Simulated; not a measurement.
## Dielectric response of LiBr (001) films

Wanted: ε of rocksalt LiBr (001) by finite fields on slabs, and the band edges against the vacuum where run.

Method: plane-wave DFT, r2SCAN, built-in PAW.

**1. The structure**

The cell holds 6 atoms: 3 Li and 3 Br. Its edges and angles: a = 3.889 Å, b = 3.889 Å, c = 23.500 Å, α = 90.0°, β = 90.0°, γ = 90.0°. It derives from LiBr (rocksalt LiBr). Vacuum lies along c.

**2. Relaxing the film, 6 atoms, units 3**

The structure is relaxed first, because levels and dipoles at a surface follow the positions of the outer atoms.

File input.yaml:

```yaml
crystal:
  lattice:
    - [3.8890873, 0.0, 0.0]
    - [0.0, 3.8890873, 0.0]
    - [0.0, 0.0, 23.5]
  atoms:
    - { symbol: Li, position: [0.5, 0.5, 0.3829787234] }
    - { symbol: Br, position: [0.0, 0.0, 0.3829787234] }
    - { symbol: Li, position: [0.0, 0.0, 0.5] }
    - { symbol: Br, position: [0.5, 0.5, 0.5] }
    - { symbol: Li, position: [0.5, 0.5, 0.6170212766] }
    - { symbol: Br, position: [0.0, 0.0, 0.6170212766] }
kpoints:
  mp_grid: { grid: [8, 8, 1] }
hamiltonian:
  xc: r2scan
scf:
  occupations: { method: fixed }
  convergence: { dr2_threshold: 1.0e-09 }
efield:
  axis: 3
  dipole_correction: true
  ramp_position: 0.97
  ramp_width: 0.06
relax:
  f_tol: 0.003
  max_steps: 100
output:
  write_potential: true
  write_density: true
  volumetric_format: npy
```

Run with:

```
> dft run input.yaml --threads 4 --pin off --max-ram 8192MiB --backend cpu --events-out ev --progress --plain --runs-dir out
```

Numbers of over 12 decimals in the logs are rounded to 6 here.

The log of the run:

```text
Engine: dft, aarch64-unknown-linux-gnu
Pseudopotentials: kind: paw
Pseudopotential: Li, paw, valence charge 3, recommended cutoff 500 eV (meta_gga), Li.paw
Pseudopotential: Br, paw, valence charge 7, recommended cutoff 500 eV (meta_gga), Br.paw
Functional definition: r2SCAN
  parameter k0 = 0.174
  parameter k1 = 0.065
  parameter a1 = 4.9479
  exchange = r2scan_x(k0 = k0, k1 = k1, a1 = a1)
  correlation = r2scan_c
Crystal: 6 atoms, lattice volume = 355.438 Å³
Basis set: ecut = 500 eV, 8949 PW (Γ), exchange–correlation on 120×120×720 points (64 copies of the dense FFT grid, shifted against one another)
Bands: 21, of which v1, the nominal top of the filled ones, is band 15 counted from 1 (14 counted from 0)
Symmetry: 8 space group operations
k-points: 15 of 64
Non-local potential: Li, projectors of the file, l = 0: 3, l = 1: 2, l = 2: 1
Non-local potential: Br, projectors of the file, l = 0: 2, l = 1: 2, l = 2: 2
PAW form: soft (Blöchl's): semilocal exchange-correlation on the pseudo side does not see the compensation charge
PAW frozen core: Br, regenerated for the run's functional (the file was generated under x = pbe(κ = 0.804, μ = 0.219515), c = pbe(β = 0.066725))
PAW one-centre angular grid: Li, 302 points (default); XC on 327 of its mesh's 2665 points in the sphere
PAW one-centre angular grid: Br, 302 points (default); XC on 160 Gauss nodes
Initial density: superposition of atomic densities (neutral atoms: chi_scale 0, normalization atom), corrected by the library's trained network
Initial wavefunctions: pseudopotential atomic-orbital guess
Functional: x = r2scan, c = r2scan; τ floored in thin density (d = 2e-4 eV/Å³)
SCF iter   1: F=—  HF=-9003.966658 eV  |F-HF|=—  |Δ(HF+E_count)|=         —  Δρ=1.53e-3  dr2=1.46e-2  dr2_τ=7.94e-3  ethr=1.77e-3  p=0.000 e·Å  D=6.47e-15 V/Å  ΔV_dip=-0.00 eV  dr2_dipole=1.10e-9  V_vac-E_F(+/−)=6.72/6.72 eV  ⟨swp⟩=6.0  Hψ=1702  notcnv=0  defer=53
efield: sawtooth ramp at fractional position 0.9700 (set: `efield.ramp_position`, or a place that a band, a saddle search or an elastic batch's reference lends), width 0.0600; the density the first Hamiltonian is built on has a dipole p = 0.000 e·Å; the dipole correction subtracts the counter field D = 6.47e-15 V/Å, which shifts the + side's vacuum level by -0.00 eV against the − side's; the planar-averaged density in the ramp window peaks in size at 2.8e-6 e/Å³
preconditioner: auto → Resta (q_TF=auto, 1.807 Å⁻¹)  ε∞=1.7  [insulator: Δε(μ)=5.524 eV  Ē_g=11.922 eV  n_scr=40 (ndim 8)  ℏωp=9.6 eV  f_vac=0.599  ε∞_Penn≈1.7  vacuum switching on, ρ_ref=1.0e-2 e/Å³]
SCF iter   2: F=—  HF=-9004.022941 eV  |F-HF|=—  |Δ(HF+E_count)|=   5.63e-2  Δρ=7.57e-4  dr2=2.54e-3  dr2_τ=9.95e-5  ethr=4.88e-5  p=-0.000 e·Å  D=-1.04e-5 V/Å  ΔV_dip=0.00 eV  dr2_dipole=9.85e-10  V_vac-E_F(+/−)=6.55/6.55 eV  ⟨swp⟩=4.4  Hψ=728  notcnv=0  defer=59  κ⁻¹=1.0e0(r=1)
SCF iter   3: F=—  HF=-9004.023821 eV  |F-HF|=—  |Δ(HF+E_count)|=   8.80e-4  Δρ=3.71e-4  dr2=5.04e-4  dr2_τ=1.90e-5  ethr=8.47e-6  p=0.000 e·Å  D=6.80e-7 V/Å  ΔV_dip=-0.00 eV  dr2_dipole=1.50e-11  V_vac-E_F(+/−)=6.50/6.50 eV  ⟨swp⟩=4.1  Hψ=513  notcnv=0  defer=60  κ⁻¹=5.2e-2(r=2)
SCF iter   4: F=—  HF=-9004.024146 eV  |F-HF|=—  |Δ(HF+E_count)|=   3.25e-4  Δρ=8.53e-5  dr2=2.24e-5  dr2_τ=8.70e-7  ethr=1.68e-6  p=-0.000 e·Å  D=-4.75e-7 V/Å  ΔV_dip=0.00 eV  dr2_dipole=1.86e-12  V_vac-E_F(+/−)=6.46/6.46 eV  ⟨swp⟩=3.7  Hψ=562  notcnv=0  defer=60  κ⁻¹=2.3e-3(r=3)
SCF iter   5: F=—  HF=-9004.024165 eV  |F-HF|=—  |Δ(HF+E_count)|=   1.90e-5  Δρ=1.45e-5  dr2=5.65e-7  dr2_τ=3.69e-8  ethr=7.47e-8  p=0.000 e·Å  D=2.15e-7 V/Å  ΔV_dip=-0.00 eV  dr2_dipole=5.27e-13  V_vac-E_F(+/−)=6.46/6.46 eV  ⟨swp⟩=2.2  Hψ=471  notcnv=0  defer=59  κ⁻¹=1.0e-4(r=4)
SCF iter   6: F=—  HF=-9004.024142 eV  |F-HF|=—  |Δ(HF+E_count)|=   2.24e-5  Δρ=6.26e-6  dr2=8.35e-8  dr2_τ=8.43e-9  ethr=1.88e-9  p=-0.000 e·Å  D=-4.91e-8 V/Å  ΔV_dip=0.00 eV  dr2_dipole=5.81e-15  V_vac-E_F(+/−)=6.46/6.46 eV  ⟨swp⟩=2.1  Hψ=532  notcnv=0  defer=56  κ⁻¹=6.7e-6(r=5)
SCF iter   7: F=—  HF=-9004.024143 eV  |F-HF|=—  |Δ(HF+E_count)|=   5.03e-7  Δρ=1.16e-6  dr2=5.07e-9  dr2_τ=1.78e-10  ethr=2.78e-10  p=-0.000 e·Å  D=-2.58e-8 V/Å  ΔV_dip=0.00 eV  dr2_dipole=3.87e-15  V_vac-E_F(+/−)=6.46/6.46 eV  ⟨swp⟩=2.0  Hψ=517  notcnv=0  defer=57  κ⁻¹=8.1e-7(r=6)
SCF iter   8: F=-9004.024143 eV  HF=-9004.024143 eV  |F-HF|=1.98e-9  |Δ(HF+E_count)|=   2.05e-8  Δρ=4.26e-7  dr2=8.04e-10  dr2_τ=2.60e-11  ethr=3.33e-12  p=-0.000 e·Å  D=-1.20e-9 V/Å  ΔV_dip=0.00 eV  dr2_dipole=5.52e-17  V_vac-E_F(+/−)=6.46/6.46 eV  ⟨swp⟩=8.2  Hψ=1766  notcnv=0
SCF 1 converged in 8 iterations: F = -9004.024143 eV  dr2 = 8.04e-10
  greatest PAW one-centre occupation: 0.999 electrons in one spin orbital (limit 2), on the Li atom at site 2 (counted from 0), in its partial waves of l = 0
relax step   1: F+E_penalty+E_count = -9004.02414281 eV  Δ(F+E_penalty+E_count) = +0.000e0 eV  max|allowed force component| = 2.941e-1 eV/Å  Δτ_max = 0.0000 Å  (8 SCF iters, accepted)
Initial density: handed on by an earlier stage of this run
Initial wavefunctions: those handed on with the density
iter 1 solved again at ethr=6.49e-4 eV; its pass at ethr=3.10e-3 eV (dr2=1.95e-1 eV) is discarded
SCF iter   1: F=—  HF=-9004.218221 eV  |F-HF|=—  |Δ(HF+E_count)|=         —  Δρ=2.20e-3  dr2=1.96e-1  dr2_τ=3.16e-1  ethr=6.49e-4  p=-0.000 e·Å  D=-1.20e-9 V/Å  ΔV_dip=0.00 eV  dr2_dipole=1.22e-14  V_vac-E_F(+/−)=6.53/6.53 eV  ⟨swp⟩=1.0  Hψ=1570  notcnv=0  defer=40
efield: sawtooth ramp at fractional position 0.9700 (set: `efield.ramp_position`, or a place that a band, a saddle search or an elastic batch's reference lends), width 0.0600; the density the first Hamiltonian is built on has a dipole p = -0.000 e·Å; the dipole correction subtracts the counter field D = -1.20e-9 V/Å, which shifts the + side's vacuum level by +0.00 eV against the − side's; the planar-averaged density in the ramp window peaks in size at 1.9e-7 e/Å³
preconditioner: auto → Resta (q_TF=auto, 1.807 Å⁻¹)  ε∞=1.7  [insulator: Δε(μ)=5.558 eV  Ē_g=11.815 eV  n_scr=40 (ndim 8)  ℏωp=9.6 eV  f_vac=0.604  ε∞_Penn≈1.7  vacuum switching on, ρ_ref=1.0e-2 e/Å³]
SCF iter   2: F=—  HF=-9004.037696 eV  |F-HF|=—  |Δ(HF+E_count)|=   1.81e-1  Δρ=1.41e-3  dr2=1.17e-2  dr2_τ=6.59e-4  ethr=6.49e-4  p=-0.000 e·Å  D=-3.48e-8 V/Å  ΔV_dip=0.00 eV  dr2_dipole=1.28e-13  V_vac-E_F(+/−)=6.97/6.97 eV  ⟨swp⟩=4.0  Hψ=617  notcnv=0  defer=58  κ⁻¹=1.0e0(r=1)
[...]
SCF iter   4: F=—  HF=-9004.079538 eV  |F-HF|=—  |Δ(HF+E_count)|=   2.89e-5  Δρ=9.32e-6  dr2=2.66e-7  dr2_τ=6.97e-9  ethr=4.49e-9  p=0.000 e·Å  D=4.63e-9 V/Å  ΔV_dip=-0.00 eV  dr2_dipole=2.53e-16  V_vac-E_F(+/−)=6.91/6.91 eV  ⟨swp⟩=2.7  Hψ=471  notcnv=0  defer=30  κ⁻¹=4.7e-4(r=3)
SCF iter   5: F=—  HF=-9004.079538 eV  |F-HF|=—  |Δ(HF+E_count)|=   1.88e-7  Δρ=1.84e-6  dr2=1.24e-8  dr2_τ=3.90e-10  ethr=8.87e-10  p=0.000 e·Å  D=4.26e-9 V/Å  ΔV_dip=-0.00 eV  dr2_dipole=1.76e-17  V_vac-E_F(+/−)=6.91/6.91 eV  ⟨swp⟩=2.7  Hψ=454  notcnv=0  defer=31  κ⁻¹=2.0e-5(r=4)
SCF iter   6: F=-9004.079538 eV  HF=-9004.079538 eV  |F-HF|=2.11e-9  |Δ(HF+E_count)|=   1.69e-8  Δρ=5.20e-7  dr2=8.88e-10  dr2_τ=2.50e-11  ethr=3.33e-12  p=0.000 e·Å  D=2.12e-9 V/Å  ΔV_dip=-0.00 eV  dr2_dipole=7.26e-16  V_vac-E_F(+/−)=6.91/6.91 eV  ⟨swp⟩=6.1  Hψ=1892  notcnv=0
SCF 4 converged in 6 iterations: F = -9004.079538 eV  dr2 = 8.88e-10
relax step   4: F+E_penalty+E_count = -9004.07953819 eV  Δ(F+E_penalty+E_count) = -1.281e-4 eV  max|allowed force component| = 1.976e-3 eV/Å  Δτ_max = 0.0081 Å  (6 SCF iters, accepted)
NSCF: frozen V_eff on 15 k-points
the band table was solved once a step of the walk had ended and its energy, with any forces and stress, was formed, with the checks that follow a solve (2873 applications of the Hamiltonian). They found nothing against the state; the energy, forces and stress were not computed again (output.eigenvalues in the input reference)
iter 1 solved again at ethr=2.94e-12 eV; its pass at ethr=3.10e-3 eV (dr2=8.83e-10 eV) is discarded
SCF iter   1: F=—  HF=-9004.079538 eV  |F-HF|=—  |Δ(HF+E_count)|=         —  Δρ=5.20e-7  dr2=8.88e-10  dr2_τ=2.50e-11  ethr=2.94e-12  p=0.000 e·Å  D=2.12e-9 V/Å  ΔV_dip=-0.00 eV  dr2_dipole=9.01e-16  V_vac-E_F(+/−)=6.91/6.91 eV  ⟨swp⟩=2.5  Hψ=1333  notcnv=0
efield: sawtooth ramp at fractional position 0.9700 (kept from the solve that this one continues, or follows in the run), width 0.0600; the density the first Hamiltonian is built on has a dipole p = 0.000 e·Å; the dipole correction subtracts the counter field D = 2.12e-9 V/Å, which shifts the + side's vacuum level by -0.00 eV against the − side's; the planar-averaged density in the ramp window peaks in size at 7.7e-7 e/Å³
preconditioner: auto → Resta (q_TF=auto, 1.807 Å⁻¹)  ε∞=1.6  [insulator: Δε(μ)=5.681 eV  Ē_g=11.973 eV  n_scr=40 (ndim 8)  ℏωp=9.6 eV  f_vac=0.602  ε∞_Penn≈1.6  vacuum switching on, ρ_ref=1.0e-2 e/Å³]
iter 2 met the thresholds in force, and the SCF goes on: an eigenvalue changes by 3.00 meV, over its tolerance of 1.03 meV (output.eigenvalues, Limitations)
SCF iter   2: F=-9004.079538 eV  HF=-9004.079538 eV  |F-HF|=9.00e-10  |Δ(HF+E_count)|=   1.40e-9  Δρ=2.82e-7  dr2=2.75e-10  dr2_τ=6.72e-12  ethr=2.94e-12  p=-0.000 e·Å  D=-7.13e-9 V/Å  ΔV_dip=0.00 eV  dr2_dipole=7.01e-17  V_vac-E_F(+/−)=6.91/6.91 eV  ⟨swp⟩=7.0  Hψ=1546  notcnv=0  κ⁻¹=1.0e0(r=1)
iter 3 met the thresholds in force, and the SCF goes on: an eigenvalue changes by 1.62 meV, over its tolerance of 1.01 meV (output.eigenvalues, Limitations)
SCF iter   3: F=-9004.079538 eV  HF=-9004.079538 eV  |F-HF|=9.09e-11  |Δ(HF+E_count)|=  9.19e-10  Δρ=5.33e-8  dr2=1.32e-11  dr2_τ=3.89e-13  ethr=1.00e-12  p=-0.000 e·Å  D=-1.66e-9 V/Å  ΔV_dip=0.00 eV  dr2_dipole=6.67e-17  V_vac-E_F(+/−)=6.91/6.91 eV  ⟨swp⟩=5.0  Hψ=1606  notcnv=0
Mixer restart at iter 3: flushing history
SCF iter   4: F=-9004.079538 eV  HF=-9004.079538 eV  |F-HF|=9.09e-12  |Δ(HF+E_count)|=  1.00e-10  Δρ=1.58e-8  dr2=1.72e-12  dr2_τ=8.85e-14  ethr=1.00e-12  p=-0.000 e·Å  D=-9.90e-9 V/Å  ΔV_dip=0.00 eV  dr2_dipole=4.14e-16  V_vac-E_F(+/−)=6.91/6.91 eV  ⟨swp⟩=5.0  Hψ=1429  notcnv=0
SCF 5 converged in 4 iterations: F = -9004.079538 eV  dr2 = 1.72e-12
NSCF: frozen V_eff on 15 k-points
the band table was solved once a step of the walk had ended and its energy, with any forces and stress, was formed, with the checks that follow a solve (2123 applications of the Hamiltonian). They found nothing against the state; the energy, forces and stress were not computed again (output.eigenvalues in the input reference)
WARN: The output density's exchange-correlation potential varies sharply where the density is thin. Do not read a vacuum level from v_tot or v_xc, or from such a field of the output density. On a cell that repeats whose density bears no net charge and no dipole along the vacuum's axis use v_es (v_loc + v_h of the components); under efield.dipole_correction with no amplitude use v_es + v_field, which holds any externa [...]
SCF converged after 4 iterations
Stability not checked: this state was not tested for a lower state beside it, because the mixer in use, unlike msr1, does not test its closes by its own steps (another_mixer; see scf.mixing.algorithm and scf.lower_state_search)
an eigenvalue changed by more than its tolerance at an iteration that met the thresholds in force, so the SCF went on 2 times, its first undamped step at iteration 3: the last check found none over its tolerance
Free energy (F): -9004.079538 eV
Harris-Foulkes:  -9004.079538 eV  (|F-HF|=9.09e-12)
Internal energy: -9004.079538 eV  (E = F + TS)
E sigma→0 (E₀):  -9004.079538 eV
Fermi energy:    -3.902052 eV
Dipole field:    D = 0.000000 V/Å  (p = 0.000000 e·Å, saw-weighted, corrected)
Work function:   Φ+ = 6.9119 eV   Φ− = 6.9119 eV
Levels:          The Fermi level and band energies are counted from a zero that moves with the ramp; work functions are not
--- Per-component energies (eV) ---
  E_band       = -491.841966
  E_kinetic    = 468.313163
  E_local      = -10265.872611  (includes V_loc(G=0)·N_el)
  E_nonlocal   = 109.904612
  E_hartree    = 4823.341481
  E_xc         = -785.898884
  E_vxc        = -391.804296  (∫ρ·V_xc dr)
  E_paw        = -6875.902448  (= ΣΔE_a)
  E_vpaw       = -79.709419  (= ΣTr[D̂ρ^β])
  E_aug_tail   = -0.000295  (compensation charges beyond the density's cutoff)
  E_vtau       = 20.643966  (kinetic-family band-sum trace: ∫τ·v_τ [+ j·A + Jᵃ·Aᵃ] dr)
  E_efield     = 0.000000  (sawtooth field / dipole correction)
  E_vefield    = -0.000000  (∫n·V_field dr)
  E_ewald      = 3522.510024
  E_core_change = -0.474581  (= ΣΔE_core)
  E_smearing   = -0.000000  (= −TS)
  E_closure    = -0.000000  (closes the sum)
  Σ components = -9004.079538   (vs F -9004.079538, Δ=0.00e0)
--- Forces (eV/Å), atoms counted from 1 ---
  atom   1  Li    -0.00000000    -0.00000000    -0.00197167
  atom   2  Br    -0.00000000     0.00000000    -0.00064209
  atom   3  Li     0.00000000    -0.00000000     0.00000004
  atom   4  Br    -0.00000000     0.00000000    -0.00000003
  atom   5  Li     0.00000000    -0.00000000     0.00197173
  atom   6  Br     0.00000000     0.00000000     0.00064204
  max |Σ_I F_I| component: 1.56e-8 eV/Å
--- Band table (eV; the first three rows and the last of 15) ---
  k-point 0: bands = [... 11 lower, -4.2440, -4.2193, -3.9760, -3.9760, 1.7789, 2.2673, 3.0941, 3.5278, ... 2 higher]
  k-point 1: bands = [... 11 lower, -4.2579, -4.1976, -4.0886, -3.9559, 2.0870, 2.3856, 3.2529, 3.6170, ... 2 higher]
  k-point 2: bands = [... 11 lower, -4.4005, -4.1728, -4.0806, -3.9166, 2.5972, 2.7416, 3.3561, 3.7541, ... 2 higher]
  k-point 14: bands = [... 11 lower, -5.2690, -5.2690, -4.4531, -4.4446, 3.1977, 3.5746, 3.8047, 4.3367, ... 2 higher]
--- Relaxed structure (4 steps of the walk, 4 accepted, 0 SCFs on fresh bases) ---
  F+E_penalty+E_count = -9004.07953819 eV   max|allowed force component| = 1.976e-3 eV/Å
  atoms:
    - { symbol: Li, position: [0.5, 0.5, 0.389587] }
    - { symbol: Br, position: [-1.5371645898647885e-18, 0, 0.381669] }
    - { symbol: Li, position: [0, 0, 0.500000] }
    - { symbol: Br, position: [0.5, 0.5, 0.500000] }
    - { symbol: Li, position: [0.5, 0.5, 0.610413] }
    - { symbol: Br, position: [1.5371651215259976e-18, 0, 0.618331] }
```

It took 57 s on 4 threads of Arm Neoverse N1, shared host; peak memory 1.2 GiB.

Step by step:

| step | energy less that of the first step (eV) | largest force component (eV/Å) |
| --- | --- | --- |
| 1 | 0.0000 | 0.2941 |
| 2 | -0.0179 | 0.2616 |
| 3 | -0.0553 | 0.0148 |
| 4 | -0.0554 | 0.0020 |

The run keeps the 8 symmetry operations that it works with, so distortions that break them were not tested.

The atoms that moved most (Å):

```
atom     dx     dy      dz  length
 Li5  0.000  0.000  -0.155   0.155
 Li1  0.000  0.000   0.155   0.155
 Br6  0.000  0.000   0.031   0.031
 Br2  0.000  0.000  -0.031   0.031
```

The relaxed structure:

```xyz
6
Lattice="3.8891 0.0000 0.0000 0.0000 3.8891 0.0000 0.0000 0.0000 23.5000" Properties=species:S:1:pos:R:3
Li    1.9445    1.9445    9.1553
Br    0.0000    0.0000    8.9692
Li    0.0000    0.0000   11.7500
Br    1.9445    1.9445   11.7500
Li    1.9445    1.9445   14.3447
Br    0.0000    0.0000   14.5308
```

This step gave:

- gap on the k-mesh: 5.681 eV
- dipole along the normal: 2.09e-8 e·Å
- ionisation energy, upper face: 6.912 eV
- electron affinity, upper face: 1.231 eV

Running mean over 2.75 Å of the planar mean; the ramp of the sawtooth is left out. Electron's electrostatic potential energy less the highest filled level against z:

z (Å), electron's electrostatic potential energy less the highest filled level (eV) and a bar from the least value:
```
        4       6.91 ##############################
        5       6.91 ##############################
        6       6.88 ##############################
        7       6.09 ###########################
        8       1.45 ########
        9      -0.23 #
       10      -0.40 
       11      -0.50 
       12      -0.49 
       13      -0.50 
       14      -0.33 #
       15       0.10 ##
       16       4.06 ##################
       17       6.74 #############################
       18       6.90 ##############################
       19       6.91 ##############################
       20       6.91 ##############################
```

The relaxation took 4 steps and lowered the energy by 0.055 eV; the largest force on the free atoms ends at 0.0020 eV/Å.

The gap is 5.68 eV, with the valence edge 6.91 eV and the conduction edge 1.23 eV under the upper vacuum level.

**3. Single point on the relaxed film, 6 atoms, units 3**

The film was relaxed beforehand; a single point on the relaxed positions gives its levels and potential.

input.yaml, the sections that differ from step 2:

```yaml
crystal:
  lattice:
    - [3.8890873, 0.0, 0.0]
    - [0.0, 3.8890873, 0.0]
    - [0.0, 0.0, 23.5]
  atoms:
    - { symbol: Li, position: [0.5, 0.5, 0.3895865931] }
    - { symbol: Br, position: [0.0, 0.0, 0.3816693849] }
    - { symbol: Li, position: [0.0, 0.0, 0.4999999998] }
    - { symbol: Br, position: [0.5, 0.5, 0.5] }
    - { symbol: Li, position: [0.5, 0.5, 0.6104134067] }
    - { symbol: Br, position: [0.0, 0.0, 0.6183306155] }
output:
  eigenvalues: true
  write_potential: true
  write_density: true
  volumetric_format: npy
# kpoints, hamiltonian, scf, efield: as in step 2
# relax: removed
```

The log of the run:

```text
[...]
Crystal: 6 atoms, lattice volume = 355.438 Å³
Basis set: ecut = 500 eV, 8949 PW (Γ), exchange–correlation on 120×120×720 points (64 copies of the dense FFT grid, shifted against one another)
Bands: 21, of which v1, the nominal top of the filled ones, is band 15 counted from 1 (14 counted from 0)
Symmetry: 8 space group operations
k-points: 15 of 64
[...]
SCF iter   1: F=—  HF=-9004.020585 eV  |F-HF|=—  |Δ(HF+E_count)|=         —  Δρ=1.47e-3  dr2=1.13e-2  dr2_τ=8.10e-3  ethr=1.77e-3  p=-0.000 e·Å  D=-3.20e-9 V/Å  ΔV_dip=0.00 eV  dr2_dipole=4.23e-10  V_vac-E_F(+/−)=7.10/7.10 eV  ⟨swp⟩=6.3  Hψ=1728  notcnv=0  defer=52
[...]
SCF iter  10: F=-9004.079538 eV  HF=-9004.079538 eV  |F-HF|=1.82e-12  |Δ(HF+E_count)|=  1.40e-10  Δρ=1.94e-8  dr2=3.33e-12  dr2_τ=8.77e-14  ethr=1.00e-12  p=0.000 e·Å  D=4.57e-9 V/Å  ΔV_dip=-0.00 eV  dr2_dipole=5.06e-16  V_vac-E_F(+/−)=6.91/6.91 eV  ⟨swp⟩=2.9  Hψ=878  notcnv=0
SCF 1 converged in 10 iterations: F = -9004.079538 eV  dr2 = 3.33e-12
[...]
SCF converged after 10 iterations
[...]
Free energy (F): -9004.079538 eV
[...]
Internal energy: -9004.079538 eV  (E = F + TS)
E sigma→0 (E₀):  -9004.079538 eV
Fermi energy:    -3.902051 eV
Dipole field:    D = -0.000000 V/Å  (p = -0.000000 e·Å, saw-weighted, corrected)
Work function:   Φ+ = 6.9119 eV   Φ− = 6.9119 eV
[...]
--- Band table (eV; the first three rows and the last of 15) ---
  k-point 0: bands = [... 11 lower, -4.2440, -4.2193, -3.9760, -3.9760, 1.7789, 2.2673, 3.0941, 3.5278, ... 2 higher]
  k-point 1: bands = [... 11 lower, -4.2579, -4.1976, -4.0886, -3.9559, 2.0870, 2.3856, 3.2529, 3.6170, ... 2 higher]
  k-point 2: bands = [... 11 lower, -4.4005, -4.1728, -4.0806, -3.9166, 2.5972, 2.7416, 3.3561, 3.7541, ... 2 higher]
  k-point 14: bands = [... 11 lower, -5.2690, -5.2690, -4.4531, -4.4446, 3.1977, 3.5746, 3.8047, 4.3367, ... 2 higher]
```

Elapsed: 20 s, on 4 threads; peak memory 1.1 GiB; 79 s of CPU time.

In the SCF lines HF is the Harris–Foulkes energy and dr2 the Hartree energy of the density residual, in eV; the loop may stop once dr2 is under the threshold and the program's other checks hold. Hψ counts applications of the Hamiltonian.

This step gave:

```
dipole along the normal : -3.56e-8 e·Å
```

Running mean over 2.75 Å of the planar mean; the ramp of the sawtooth is left out. The electron's electrostatic potential energy less the highest filled level by z:

| z (Å) | electron's electrostatic potential energy less the highest filled level (eV) |
| --- | --- |
| 3.5 | 6.91 |
| 4.0 | 6.91 |
| 4.5 | 6.91 |
| 5.0 | 6.91 |
| 5.5 | 6.90 |
| 6.0 | 6.88 |
| 6.5 | 6.74 |
| 7.0 | 6.09 |
| 7.5 | 4.06 |
| 8.0 | 1.45 |
| 8.5 | 0.0984 |
| 9.0 | -0.232 |
| 9.5 | -0.331 |
| 10.0 | -0.399 |
| 10.5 | -0.500 |
| 11.0 | -0.499 |
| 11.5 | -0.491 |
| 12.0 | -0.491 |
| 12.5 | -0.499 |
| 13.0 | -0.500 |
| 13.5 | -0.399 |
| 14.0 | -0.331 |
| 14.5 | -0.232 |
| 15.0 | 0.0984 |
| 15.5 | 1.45 |
| 16.0 | 4.06 |
| 16.5 | 6.09 |
| 17.0 | 6.74 |
| 17.5 | 6.88 |
| 18.0 | 6.90 |
| 18.5 | 6.91 |
| 19.0 | 6.91 |
| 19.5 | 6.91 |
| 20.0 | 6.91 |

The gap is 5.68 eV, with the valence edge 6.91 eV and the conduction edge 1.23 eV under the upper vacuum level.

(Continued in part 2 of 5.)

[Logs are printed without paths, hosts, clocks, repeated set-up lines and the standing remarks that a program may print on its own settings, such as how far it seeks lower states.]

[Hosts, paths, dates, database ids (printed as entryN), source tags and the programs' standing remarks are cut or masked in the printed files.]

[Maps of the electrostatic potential energy from the program leave out the sawtooth potential of an applied field or a dipole correction, so their vacuum need not be flat; planar profiles and work functions include it.]
